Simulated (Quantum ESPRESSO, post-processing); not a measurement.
# Si/GaAs(110) interfaces, stepped through the in-plane cubic lattice constant, part 2 of 3

What law, if any, do the results for Si/GaAs(110) interfaces follow against the in-plane cubic lattice constant?

Quantum ESPRESSO 7.5; plane-wave DFT, LDA, GBRV ultrasoft pseudopotentials.

So far. Step 5 (Relaxing cell and ions, 5.332 Å):  The last row is no step: it is a fresh SCF in the final cell with a new plane-wave basis, -0 meV from the row before. Step 11 (Variable-cell relaxation, 5.384 Å):  The last row is no step: it is a fresh SCF in the final cell with a new plane-wave basis, -0 meV from the row before.

**13. Variable-cell relaxation, 5.384 Å**

System of this step: GaAs, held at a = 5.384 Å in the (110) plane. It takes space group Imm2 (No. 44, orthorhombic). Conventional cell: a = 3.807 Å, b = 4.112 Å, c = 5.384 Å, α = 90.00°, β = 90.00°, γ = 90.00°. Nearest to Ga lie 4 As at 2.33 to 2.46 Å. Nearest to As lie 4 Ga at 2.33 to 2.46 Å. Farther neighbours are not listed.

The input, m1.relax.in:

```
&control
  prefix = 'm1.relax'
  outdir = './out'
  pseudo_dir = './pseudo'
  nstep = 70
  forc_conv_thr = 0.0004
  calculation = 'vc-relax'
/
&system
  ibrav = 0
  nat = 4
  ntyp = 2
  ecutwfc = 48
  ecutrho = 240
  occupations = 'smearing'
  smearing = 'fd'
  degauss = 0.002
/
&electrons
  conv_thr = 1e-09
  mixing_beta = 0.4
  electron_maxstep = 120
/
&ions
/
&cell
  cell_dofree = 'z'
  press_conv_thr = 0.4
/
ATOMIC_SPECIES
  Ga  69.7230  ga_lda_v1.4.uspp.F.UPF
  As  74.9216  as_lda_v1.uspp.F.UPF
CELL_PARAMETERS angstrom
  5.38400000000000 0.00000000000000 0.00000000000000
  0.00000000000000 3.80706290990837 0.00000000000000
  0.00000000000000 0.00000000000000 4.11162794270104
ATOMIC_POSITIONS crystal
  Ga  0.000000000000 0.000000000000 0.000000000000
  As  0.250000000000 0.500000000000 0.000000000000
  Ga  0.500000000000 0.500000000000 0.500000000000
  As  0.750000000000 0.000000000000 0.500000000000
K_POINTS automatic
  3 4 4 0 0 0
```

Launch:

```console
$ OMP_NUM_THREADS=1 mpirun -n 4 pw.x -nk 2 -in m1.relax.in > m1.relax.out
```

Elapsed: 57 s, on 4 MPI ranks of Arm Neoverse V1, shared host; peak memory 0.36 GiB.

Relaxation path:

```csv
step,energy less that of the first step (eV),largest force (eV/Å),volume (Å³)
1,0.0000,0.7582,84.28
2,-0.0416,0.3873,83.84
3,-0.0550,0.0056,83.47
4,-0.0552,0.0135,83.55
5,-0.0554,0.0113,83.66
6,-0.0555,0.0018,83.76
7,-0.0546,0.0020,83.76
```

```csv
cell as run,before,after,change
a (Å),5.384,5.384,+0.0 %
b (Å),3.807,3.807,+0.0 %
c (Å),4.112,4.086,-0.6 %
volume (Å³/atom),21.07,20.94,-0.6 %
```

The atoms that moved most (Å, as changes of fractional coordinates times the final cell):

```csv
atom,dx,dy,dz,length
Ga3,-0.033,0.000,0.000,0.033
As4,0.033,0.000,0.000,0.033
As2,0.033,0.000,0.000,0.033
Ga1,-0.033,0.000,0.000,0.033
```

Final coordinates:

```cif
data_structure
_symmetry_space_group_name_H-M 'P 1'
_symmetry_Int_Tables_number 1
_cell_length_a 5.3840
_cell_length_b 3.8071
_cell_length_c 4.0865
_cell_angle_alpha 90.000
_cell_angle_beta 90.000
_cell_angle_gamma 90.000
_cell_volume 83.76
loop_
_atom_site_label
_atom_site_type_symbol
_atom_site_fract_x
_atom_site_fract_y
_atom_site_fract_z
_atom_site_occupancy
Ga1 Ga 0.99384 0.00000 0.00000 1
As2 As 0.25616 0.50000 0.00000 1
Ga3 Ga 0.49384 0.50000 0.50000 1
As4 As 0.75616 0.00000 0.50000 1
```

 The last row is no step: it is a fresh SCF in the final cell with a new plane-wave basis, +1 meV from the row before.

Read from the output:

```
free energy             : -12376.2018 eV
energy at zero smearing : -12376.2018 eV
Fermi energy            : 8.389 eV
```

**14. SCF with pw.x, 5.384 Å**

The input, m1.bulk.in:

```
&control
  prefix = 'm1.bulk'
  outdir = './out'
  pseudo_dir = './pseudo'
  calculation = 'scf'
  tprnfor = .true.
/
&system
  ibrav = 0
  nat = 4
  ntyp = 2
  ecutwfc = 40
  ecutrho = 200
  occupations = 'smearing'
  smearing = 'fd'
  degauss = 0.002
  nbnd = 28
/
&electrons
  conv_thr = 1e-09
  mixing_beta = 0.4
  electron_maxstep = 120
/
ATOMIC_SPECIES
  Ga  69.7230  ga_lda_v1.4.uspp.F.UPF
  As  74.9216  as_lda_v1.uspp.F.UPF
CELL_PARAMETERS angstrom
  5.38400000000000 0.00000000000000 0.00000000000000
  0.00000000000000 3.80706291000000 0.00000000000000
  0.00000000000000 0.00000000000000 4.08645401800000
ATOMIC_POSITIONS crystal
  Ga  -0.006164248600 0.000000000000 0.000000000000
  As  0.256164342500 0.500000000000 0.000000000000
  Ga  0.493835537800 0.500000000000 0.500000000000
  As  0.756164368300 0.000000000000 0.500000000000
K_POINTS automatic
  6 8 8 0 0 0
```

Launch:

```console
$ OMP_NUM_THREADS=1 mpirun -n 4 pw.x -nk 4 -in m1.bulk.in > m1.bulk.out
```

Wall time 37 s (4 MPI ranks); peak memory 0.41 GiB.

This step gave:

| Quantity | Value |
| --- | --- |
| free energy | -12376.2514 eV |
| Fermi energy | 8.379 eV |
| valence top, on the run's zero | 8.244 eV |
| conduction bottom, on the run's zero | 8.517 eV |
| gap by band count | 0.2737 eV |

**15. SCF with pw.x, 5.384 Å**

System of this step: Si/GaAs(110) superlattice, 6 + 6 layers, a = 5.384 Å in the plane. The cell holds 24 atoms: 12 Si, 6 Ga and 6 As. Its edges and angles: a = 5.384 Å, b = 3.807 Å, c = 23.782 Å, α = 90.0°, β = 90.0°, γ = 90.0°. The structure's axis is c.

The input, m1.scf.in:

```
&control
  prefix = 'm1.scf'
  outdir = './out'
  pseudo_dir = './pseudo'
  calculation = 'scf'
  tprnfor = .true.
/
&system
  ibrav = 0
  nat = 24
  ntyp = 3
  ecutwfc = 40
  ecutrho = 200
  occupations = 'smearing'
  smearing = 'fd'
  degauss = 0.002
/
&electrons
  conv_thr = 1e-08
  mixing_beta = 0.4
  electron_maxstep = 160
  mixing_mode = 'TF'
  mixing_ndim = 12
/
ATOMIC_SPECIES
  Si  28.0850  si_lda_v1.uspp.F.UPF
  Ga  69.7230  ga_lda_v1.4.uspp.F.UPF
  As  74.9216  as_lda_v1.uspp.F.UPF
CELL_PARAMETERS angstrom
  5.38400000000000 0.00000000000000 0.00000000000000
  0.00000000000000 3.80706291000000 0.00000000000000
  0.00000000000000 0.00000000000000 23.78248804500000
ATOMIC_POSITIONS crystal
  Si  -0.000566244600 0.000000000000 0.000000000000
  Si  0.250566247200 0.500000000000 0.000000000000
  Si  0.499433753700 0.500000000000 0.080753577795
  Si  0.750566243700 0.000000000000 0.080753577795
  Si  -0.000566244600 0.000000000000 0.161507155590
  Si  0.250566247200 0.500000000000 0.161507155590
  Si  0.499433753700 0.500000000000 0.242260733385
  Si  0.750566243700 0.000000000000 0.242260733385
  Si  -0.000566244600 0.000000000000 0.323014311180
  Si  0.250566247200 0.500000000000 0.323014311180
  Si  0.499433753700 0.500000000000 0.403767888975
  Si  0.750566243700 0.000000000000 0.403767888975
  Ga  -0.006164248600 0.000000000000 0.484521466770
  As  0.256164342500 0.500000000000 0.484521466770
  Ga  0.493835537800 0.500000000000 0.570434555642
  As  0.756164368300 0.000000000000 0.570434555642
  Ga  -0.006164248600 0.000000000000 0.656347644513
  As  0.256164342500 0.500000000000 0.656347644513
  Ga  0.493835537800 0.500000000000 0.742260733385
  As  0.756164368300 0.000000000000 0.742260733385
  Ga  -0.006164248600 0.000000000000 0.828173822257
  As  0.256164342500 0.500000000000 0.828173822257
  Ga  0.493835537800 0.500000000000 0.914086911128
  As  0.756164368300 0.000000000000 0.914086911128
K_POINTS automatic
  4 6 1 0 0 0
```

Launch:

```console
$ OMP_NUM_THREADS=1 mpirun -n 4 pw.x -nk 2 -in m1.scf.in > m1.scf.out
```

Elapsed: 8.1 min, on 4 MPI ranks; peak memory 1.4 GiB.

Numbers from this step:

| Quantity | Value |
| --- | --- |
| free energy | -38700.5818 eV |
| energy at zero smearing | -38700.5817 eV |
| Fermi energy | 7.472 eV |

**16. The line-up**

Read from the output:

- mean potential in the stack, first crystal: 2.167 eV
- valence top over the bulk's mean potential, first crystal: 4.941 eV
- conduction bottom over the bulk's mean potential, first crystal: 5.324 eV
- slope of the running mean in the stack, first crystal: -0.001401 eV/Å
- period along the stack, first crystal: 3.841 Å
- mean potential in the stack, second crystal: 9.421 eV
- valence top over the bulk's mean potential, second crystal: -2.011 eV
- conduction bottom over the bulk's mean potential, second crystal: -1.738 eV
- slope of the running mean in the stack, second crystal: 0.002261 eV/Å
- period along the stack, second crystal: 4.086 Å

**17. Relaxing cell and ions, 5.644 Å**

System of this step: Si, held at a = 5.644 Å in the (110) plane. It takes space group Imma (No. 74, orthorhombic). The conventional cell has a = 3.691 Å, b = 3.991 Å, c = 5.644 Å, α = 90.00°, β = 90.00°, γ = 90.00°. Nearest to Si lie 4 Si at 2.32 to 2.44 Å.

The input, m6.first.relax.in:

```
&control
  prefix = 'm6.first.relax'
  outdir = './out'
  pseudo_dir = './pseudo'
  nstep = 70
  forc_conv_thr = 0.0004
  calculation = 'vc-relax'
/
&system
  ibrav = 0
  nat = 4
  ntyp = 1
  ecutwfc = 48
  ecutrho = 240
  occupations = 'smearing'
  smearing = 'fd'
  degauss = 0.002
/
&electrons
  conv_thr = 1e-09
  mixing_beta = 0.4
  electron_maxstep = 120
/
&ions
/
&cell
  cell_dofree = 'z'
  press_conv_thr = 0.4
/
ATOMIC_SPECIES
  Si  28.0850  si_lda_v1.uspp.F.UPF
CELL_PARAMETERS angstrom
  5.64400000000000 0.00000000000000 0.00000000000000
  0.00000000000000 3.99091067301687 0.00000000000000
  0.00000000000000 0.00000000000000 3.69079419040601
ATOMIC_POSITIONS crystal
  Si  0.000000000000 0.000000000000 0.000000000000
  Si  0.250000000000 0.500000000000 0.000000000000
  Si  0.500000000000 0.500000000000 0.500000000000
  Si  0.750000000000 0.000000000000 0.500000000000
K_POINTS automatic
  3 4 4 0 0 0
```

Launch:

```console
$ OMP_NUM_THREADS=1 mpirun -n 4 pw.x -nk 2 -in m6.first.relax.in > m6.first.relax.out
```

Elapsed: 27 s, on 4 MPI ranks; peak memory 0.33 GiB.

The steps of the relaxation:

```csv
step,energy less that of the first step (eV),largest force (eV/Å),volume (Å³)
1,0.0000,0.5784,83.13
2,-0.0364,0.2166,83.88
3,-0.0447,0.0040,84.46
4,-0.0449,0.0224,84.55
5,-0.0450,0.0256,84.65
6,-0.0451,0.0131,84.75
7,-0.0451,0.0034,84.75
8,-0.0451,0.0034,84.75
```

```csv
cell as run,before,after,change
a (Å),5.644,5.644,+0.0 %
b (Å),3.991,3.991,-0.0 %
c (Å),3.691,3.763,+1.9 %
volume (Å³/atom),20.78,21.19,+1.9 %
```

The atoms that moved most (Å, as changes of fractional coordinates times the final cell):

```csv
atom,dx,dy,dz,length
Si4,-0.018,0.000,0.000,0.018
Si1,0.018,0.000,0.000,0.018
Si3,0.018,0.000,0.000,0.018
Si2,-0.018,0.000,0.000,0.018
```

The relaxed structure:

```cif
data_structure
_symmetry_space_group_name_H-M 'P 1'
_symmetry_Int_Tables_number 1
_cell_length_a 5.6440
_cell_length_b 3.9909
_cell_length_c 3.7626
_cell_angle_alpha 90.000
_cell_angle_beta 90.000
_cell_angle_gamma 90.000
_cell_volume 84.75
loop_
_atom_site_label
_atom_site_type_symbol
_atom_site_fract_x
_atom_site_fract_y
_atom_site_fract_z
_atom_site_occupancy
Si1 Si 0.00310 0.00000 0.00000 1
Si2 Si 0.24690 0.50000 0.00000 1
Si3 Si 0.50310 0.50000 0.50000 1
Si4 Si 0.74690 0.00000 0.50000 1
```

 The last row is no step: it is a fresh SCF in the final cell with a new plane-wave basis, -0 meV from the row before.

This step gave:

| Item | Value |
| --- | --- |
| free energy | -523.7610 eV |
| energy at zero smearing | -523.7606 eV |
| Fermi energy | 5.836 eV |

**18. Self-consistent run, 5.644 Å**

The input, m6.first.bulk.in:

```
&control
  prefix = 'm6.first.bulk'
  outdir = './out'
  pseudo_dir = './pseudo'
  calculation = 'scf'
  tprnfor = .true.
/
&system
  ibrav = 0
  nat = 4
  ntyp = 1
  ecutwfc = 40
  ecutrho = 200
  occupations = 'smearing'
  smearing = 'fd'
  degauss = 0.002
  nbnd = 12
/
&electrons
  conv_thr = 1e-09
  mixing_beta = 0.4
  electron_maxstep = 120
/
ATOMIC_SPECIES
  Si  28.0850  si_lda_v1.uspp.F.UPF
CELL_PARAMETERS angstrom
  5.64400000000000 0.00000000000000 0.00000000000000
  0.00000000000000 3.99091067300000 0.00000000000000
  0.00000000000000 0.00000000000000 3.76255599900000
ATOMIC_POSITIONS crystal
  Si  0.003100976300 0.000000000000 0.000000000000
  Si  0.246899026700 0.500000000000 0.000000000000
  Si  0.503100973300 0.500000000000 0.500000000000
  Si  0.746899023700 0.000000000000 0.500000000000
K_POINTS automatic
  6 8 8 0 0 0
```

Launch:

```console
$ OMP_NUM_THREADS=1 mpirun -n 4 pw.x -nk 4 -in m6.first.bulk.in > m6.first.bulk.out
```

Wall time 14 s (4 MPI ranks); peak memory 0.34 GiB; 55 s of CPU time.

This step gave:

```
free energy                          : -523.9031 eV
energy at zero smearing              : -523.9030 eV
Fermi energy                         : 5.824 eV
valence top, on the run's zero       : 5.763 eV
conduction bottom, on the run's zero : 5.892 eV
gap by band count                    : 0.1284 eV
```

**19. Relaxing cell and ions, 5.644 Å**

System of this step: GaAs, held at a = 5.644 Å in the (110) plane. Symmetry: Imm2, No. 44, orthorhombic system. The conventional cell has a = 3.991 Å, b = 4.002 Å, c = 5.644 Å, α = 90.00°, β = 90.00°, γ = 90.00°. Nearest to Ga lie 4 As at 2.44 to 2.45 Å. Nearest to As lie 4 Ga at 2.44 to 2.45 Å. Farther neighbours are not listed.

The input, m6.relax.in:

```
&control
  prefix = 'm6.relax'
  outdir = './out'
  pseudo_dir = './pseudo'
  nstep = 70
  forc_conv_thr = 0.0004
  calculation = 'vc-relax'
/
&system
  ibrav = 0
  nat = 4
  ntyp = 2
  ecutwfc = 48
  ecutrho = 240
  occupations = 'smearing'
  smearing = 'fd'
  degauss = 0.002
/
&electrons
  conv_thr = 1e-09
  mixing_beta = 0.4
  electron_maxstep = 120
/
&ions
/
&cell
  cell_dofree = 'z'
  press_conv_thr = 0.4
/
ATOMIC_SPECIES
  Ga  69.7230  ga_lda_v1.4.uspp.F.UPF
  As  74.9216  as_lda_v1.uspp.F.UPF
CELL_PARAMETERS angstrom
  5.64400000000000 0.00000000000000 0.00000000000000
  0.00000000000000 3.99091067301687 0.00000000000000
  0.00000000000000 0.00000000000000 4.00168613183402
ATOMIC_POSITIONS crystal
  Ga  0.000000000000 0.000000000000 0.000000000000
  As  0.250000000000 0.500000000000 0.000000000000
  Ga  0.500000000000 0.500000000000 0.500000000000
  As  0.750000000000 0.000000000000 0.500000000000
K_POINTS automatic
  3 4 4 0 0 0
```

Launch:

```console
$ OMP_NUM_THREADS=1 mpirun -n 4 pw.x -nk 2 -in m6.relax.in > m6.relax.out
```

The job ended after 72 s (4 MPI ranks; peak memory 0.37 GiB; 4.8 min of CPU time).

Step by step:

```csv
step,energy less that of the first step (eV),largest force (eV/Å),volume (Å³)
1,0.0000,0.0188,90.14
2,-0.0016,0.0044,89.92
3,-0.0027,0.0213,89.69
4,-0.0034,0.0311,89.34
5,-0.0034,0.0205,89.31
6,-0.0035,0.0052,89.30
7,-0.0021,0.0051,89.30
```

```csv
cell as run,before,after,change
a (Å),5.644,5.644,+0.0 %
b (Å),3.991,3.991,-0.0 %
c (Å),4.002,3.965,-0.9 %
volume (Å³/atom),22.53,22.32,-0.9 %
```

The relaxed structure:

```xyz
4
Lattice="5.6440 0.0000 0.0000 0.0000 3.9909 0.0000 0.0000 0.0000 3.9645" Properties=species:S:1:pos:R:3 pbc="T T T"
Ga    0.0023    0.0000    0.0000
As    1.4087    1.9955    0.0000
Ga    2.8243    1.9955    1.9823
As    4.2307    0.0000    1.9823
```

 The last row is no step: it is a fresh SCF in the final cell with a new plane-wave basis, +1 meV from the row before.

Numbers from this step:

- free energy: -12376.3382 eV
- Fermi energy: 7.346 eV

**20. SCF with pw.x, 5.644 Å**

The input, m6.bulk.in:

```
&control
  prefix = 'm6.bulk'
  outdir = './out'
  pseudo_dir = './pseudo'
  calculation = 'scf'
  tprnfor = .true.
/
&system
  ibrav = 0
  nat = 4
  ntyp = 2
  ecutwfc = 40
  ecutrho = 200
  occupations = 'smearing'
  smearing = 'fd'
  degauss = 0.002
  nbnd = 28
/
&electrons
  conv_thr = 1e-09
  mixing_beta = 0.4
  electron_maxstep = 120
/
ATOMIC_SPECIES
  Ga  69.7230  ga_lda_v1.4.uspp.F.UPF
  As  74.9216  as_lda_v1.uspp.F.UPF
CELL_PARAMETERS angstrom
  5.64400000000000 0.00000000000000 0.00000000000000
  0.00000000000000 3.99091067300000 0.00000000000000
  0.00000000000000 0.00000000000000 3.96452152800000
ATOMIC_POSITIONS crystal
  Ga  0.000413137100 0.000000000000 0.000000000000
  As  0.249586851800 0.500000000000 0.000000000000
  Ga  0.500413156100 0.500000000000 0.500000000000
  As  0.749586855100 0.000000000000 0.500000000000
K_POINTS automatic
  6 8 8 0 0 0
```

Launch:

```console
$ OMP_NUM_THREADS=1 mpirun -n 4 pw.x -nk 4 -in m6.bulk.in > m6.bulk.out
```

It took 37 s on 4 MPI ranks; peak memory 0.42 GiB.

Numbers from this step:

```
free energy                          : -12376.4029 eV
Fermi energy                         : 7.334 eV
valence top, on the run's zero       : 7.155 eV
conduction bottom, on the run's zero : 7.500 eV
gap by band count                    : 0.3443 eV
```

**21. Self-consistent run, 5.644 Å**

System of this step: Si/GaAs(110) superlattice, 6 + 6 layers, a = 5.644 Å in the plane. The cell holds 24 atoms: 12 Si, 6 Ga and 6 As. Cell: a = 5.644 Å, b = 3.991 Å, c = 23.181 Å, α = 90.0°, β = 90.0°, γ = 90.0°. The structure's axis is c.

The input, m6.scf.in:

```
&control
  prefix = 'm6.scf'
  outdir = './out'
  pseudo_dir = './pseudo'
  calculation = 'scf'
  tprnfor = .true.
/
&system
  ibrav = 0
  nat = 24
  ntyp = 3
  ecutwfc = 40
  ecutrho = 200
  occupations = 'smearing'
  smearing = 'fd'
  degauss = 0.002
/
&electrons
  conv_thr = 1e-08
  mixing_beta = 0.4
  electron_maxstep = 160
  mixing_mode = 'TF'
  mixing_ndim = 12
/
ATOMIC_SPECIES
  Si  28.0850  si_lda_v1.uspp.F.UPF
  Ga  69.7230  ga_lda_v1.4.uspp.F.UPF
  As  74.9216  as_lda_v1.uspp.F.UPF
CELL_PARAMETERS angstrom
  5.64400000000000 0.00000000000000 0.00000000000000
  0.00000000000000 3.99091067300000 0.00000000000000
  0.00000000000000 0.00000000000000 23.18123258100000
ATOMIC_POSITIONS crystal
  Si  0.003100976300 0.000000000000 0.000000000000
  Si  0.246899026700 0.500000000000 0.000000000000
  Si  0.503100973300 0.500000000000 0.081155218685
  Si  0.746899023700 0.000000000000 0.081155218685
  Si  0.003100976300 0.000000000000 0.162310437370
  Si  0.246899026700 0.500000000000 0.162310437370
  Si  0.503100973300 0.500000000000 0.243465656055
  Si  0.746899023700 0.000000000000 0.243465656055
  Si  0.003100976300 0.000000000000 0.324620874740
  Si  0.246899026700 0.500000000000 0.324620874740
  Si  0.503100973300 0.500000000000 0.405776093425
  Si  0.746899023700 0.000000000000 0.405776093425
  Ga  0.000413137100 0.000000000000 0.486931312110
  As  0.249586851800 0.500000000000 0.486931312110
  Ga  0.500413156100 0.500000000000 0.572442760092
  As  0.749586855100 0.000000000000 0.572442760092
  Ga  0.000413137100 0.000000000000 0.657954208074
  As  0.249586851800 0.500000000000 0.657954208074
  Ga  0.500413156100 0.500000000000 0.743465656055
  As  0.749586855100 0.000000000000 0.743465656055
  Ga  0.000413137100 0.000000000000 0.828977104037
  As  0.249586851800 0.500000000000 0.828977104037
  Ga  0.500413156100 0.500000000000 0.914488552018
  As  0.749586855100 0.000000000000 0.914488552018
K_POINTS automatic
  4 6 1 0 0 0
```

Launch:

```console
$ OMP_NUM_THREADS=1 mpirun -n 4 pw.x -nk 2 -in m6.scf.in > m6.scf.out
```

Elapsed: 7.7 min, on 4 MPI ranks; peak memory 1.5 GiB; 31 min of CPU time.

This step gave:

```
free energy             : -38700.4569 eV
energy at zero smearing : -38700.4568 eV
Fermi energy            : 6.764 eV
```

**22. The line-up**

Read from the output:

- mean potential in the stack, first crystal: 2.030 eV
- valence top over the bulk's mean potential, first crystal: 4.579 eV
- conduction bottom over the bulk's mean potential, first crystal: 4.707 eV
- slope of the running mean in the stack, first crystal: -0.002074 eV/Å
- period along the stack, first crystal: 3.763 Å
- mean potential in the stack, second crystal: 8.826 eV
- valence top over the bulk's mean potential, second crystal: -2.464 eV
- conduction bottom over the bulk's mean potential, second crystal: -2.119 eV
- slope of the running mean in the stack, second crystal: 0.002406 eV/Å
- period along the stack, second crystal: 3.965 Å

**23. Variable-cell relaxation, 5.696 Å**

System of this step: Si, held at a = 5.696 Å in the (110) plane. Symmetry: Imma, No. 74, orthorhombic system. Conventional cell: a = 3.669 Å, b = 4.028 Å, c = 5.696 Å, α = 90.00°, β = 90.00°, γ = 90.00°. Si has 4 Si at 2.32 to 2.47 Å nearest.

The input, m7.first.relax.in:

```
&control
  prefix = 'm7.first.relax'
  outdir = './out'
  pseudo_dir = './pseudo'
  nstep = 70
  forc_conv_thr = 0.0004
  calculation = 'vc-relax'
/
&system
  ibrav = 0
  nat = 4
  ntyp = 1
  ecutwfc = 48
  ecutrho = 240
  occupations = 'smearing'
  smearing = 'fd'
  degauss = 0.002
/
&electrons
  conv_thr = 1e-09
  mixing_beta = 0.4
  electron_maxstep = 120
/
&ions
/
&cell
  cell_dofree = 'z'
  press_conv_thr = 0.4
/
ATOMIC_SPECIES
  Si  28.0850  si_lda_v1.uspp.F.UPF
CELL_PARAMETERS angstrom
  5.69600000000000 0.00000000000000 0.00000000000000
  0.00000000000000 4.02768022563857 0.00000000000000
  0.00000000000000 0.00000000000000 3.66881391753418
ATOMIC_POSITIONS crystal
  Si  0.000000000000 0.000000000000 0.000000000000
  Si  0.250000000000 0.500000000000 0.000000000000
  Si  0.500000000000 0.500000000000 0.500000000000
  Si  0.750000000000 0.000000000000 0.500000000000
K_POINTS automatic
  3 4 4 0 0 0
```

Launch:

```console
$ OMP_NUM_THREADS=1 mpirun -n 4 pw.x -nk 2 -in m7.first.relax.in > m7.first.relax.out
```

It took 20 s on 4 MPI ranks; peak memory 0.33 GiB.

Relaxation path:

```csv
step,energy less that of the first step (eV),largest force (eV/Å),volume (Å³)
1,0.0000,0.6493,84.17
2,-0.0468,0.2759,85.01
3,-0.0589,0.0272,85.68
4,-0.0590,0.0002,85.76
5,-0.0590,0.0002,85.76
```

```csv
cell as run,before,after,change
a (Å),5.696,5.696,+0.0 %
b (Å),4.028,4.028,+0.0 %
c (Å),3.669,3.738,+1.9 %
volume (Å³/atom),21.04,21.44,+1.9 %
```

The atoms that moved most (Å, as changes of fractional coordinates times the final cell):

```csv
atom,dx,dy,dz,length
Si4,-0.025,0.000,0.000,0.025
Si1,0.025,0.000,0.000,0.025
Si3,0.025,0.000,0.000,0.025
Si2,-0.025,0.000,0.000,0.025
```

 The last row is no step: it is a fresh SCF in the final cell with a new plane-wave basis, -0 meV from the row before.

Read from the output:

| Quantity | Value |
| --- | --- |
| free energy | -523.6685 eV |
| energy at zero smearing | -523.6678 eV |
| Fermi energy | 5.747 eV |

[end of part 2 of 3]

[Logs are printed without paths, hosts, clocks, repeated set-up lines and the standing remarks that a program may print on its own settings, such as how far it seeks lower states.]

[Hosts, paths, dates, database ids (printed as entryN), source tags and the programs' standing remarks are cut or masked in the printed files.]

[Maps of the electrostatic potential energy from the unnamed code leave out the sawtooth potential of an applied field or a dipole correction, so their vacuum need not be flat; planar profiles and work functions include it.]
